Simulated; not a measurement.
## Lattice dynamics of MgI2 monolayer (1T)

The cell holds 3 atoms: 1 Mg and 2 I. Cell: a = 4.206 Å, b = 4.206 Å, c = 30.400 Å, α = 90.0°, β = 90.0°, γ = 120.0°. Vacuum lies along c.

- method: DFT PBE, scalar-relativistic, plane waves, PAW
- program: unnamed code
- settings of one run: cutoff 420 eV, 6×6×1 k-mesh, 3×3×1 q-mesh, fixed occupations
- cost: 4 runs, 8.6 min in all on 8 threads of Intel Xeon 6975P-C (Granite Rapids), shared host (the runs of this entry)
- notes: Values taken over the cell’s volume include its vacuum. The program’s warnings: phonon interpolation lacks quadrupole term, symmetry narrowed by fft grid and vibrations at or below zero. In a sheet or slab the interpolated bending branch near Γ is rough, since the rotational sum rule isn’t imposed. Spin-orbit coupling is left out, which can matter for the heavy elements here. The starting cell was built on a prototype and not taken from a measurement. These are harmonic frequencies at zero temperature: anharmonic shifts, linewidths and thermal expansion are left out.
- space group after relaxation (within 0.01 Å): P-3m1
- area per atom: 5.11 Å²
- gap on the k-mesh: 3.66 eV
- highest optical mode at the zone centre (no LO-TO term): 278 cm⁻¹
- lowest optical zone-centre mode: 58.6 cm⁻¹
- largest Born charge (third of the trace): 1.82 e
- lowest mode on the q mesh (acoustic modes at Γ apart): 38.7 cm⁻¹
- highest frequency on the path or at a solved wavevector: 278 cm⁻¹
- imaginary modes on the 3×3×1 q mesh: none

No mode is imaginary at the 3 irreducible wavevectors solved, but between them the interpolated path dips to 6.1i cm⁻¹, so stability is not settled. Without the field, the optical modes at Γ span 59 to 278 cm⁻¹.

[Hosts, paths, dates, database ids (printed as entryN), source tags and the programs' standing remarks are cut or masked in the printed files.]
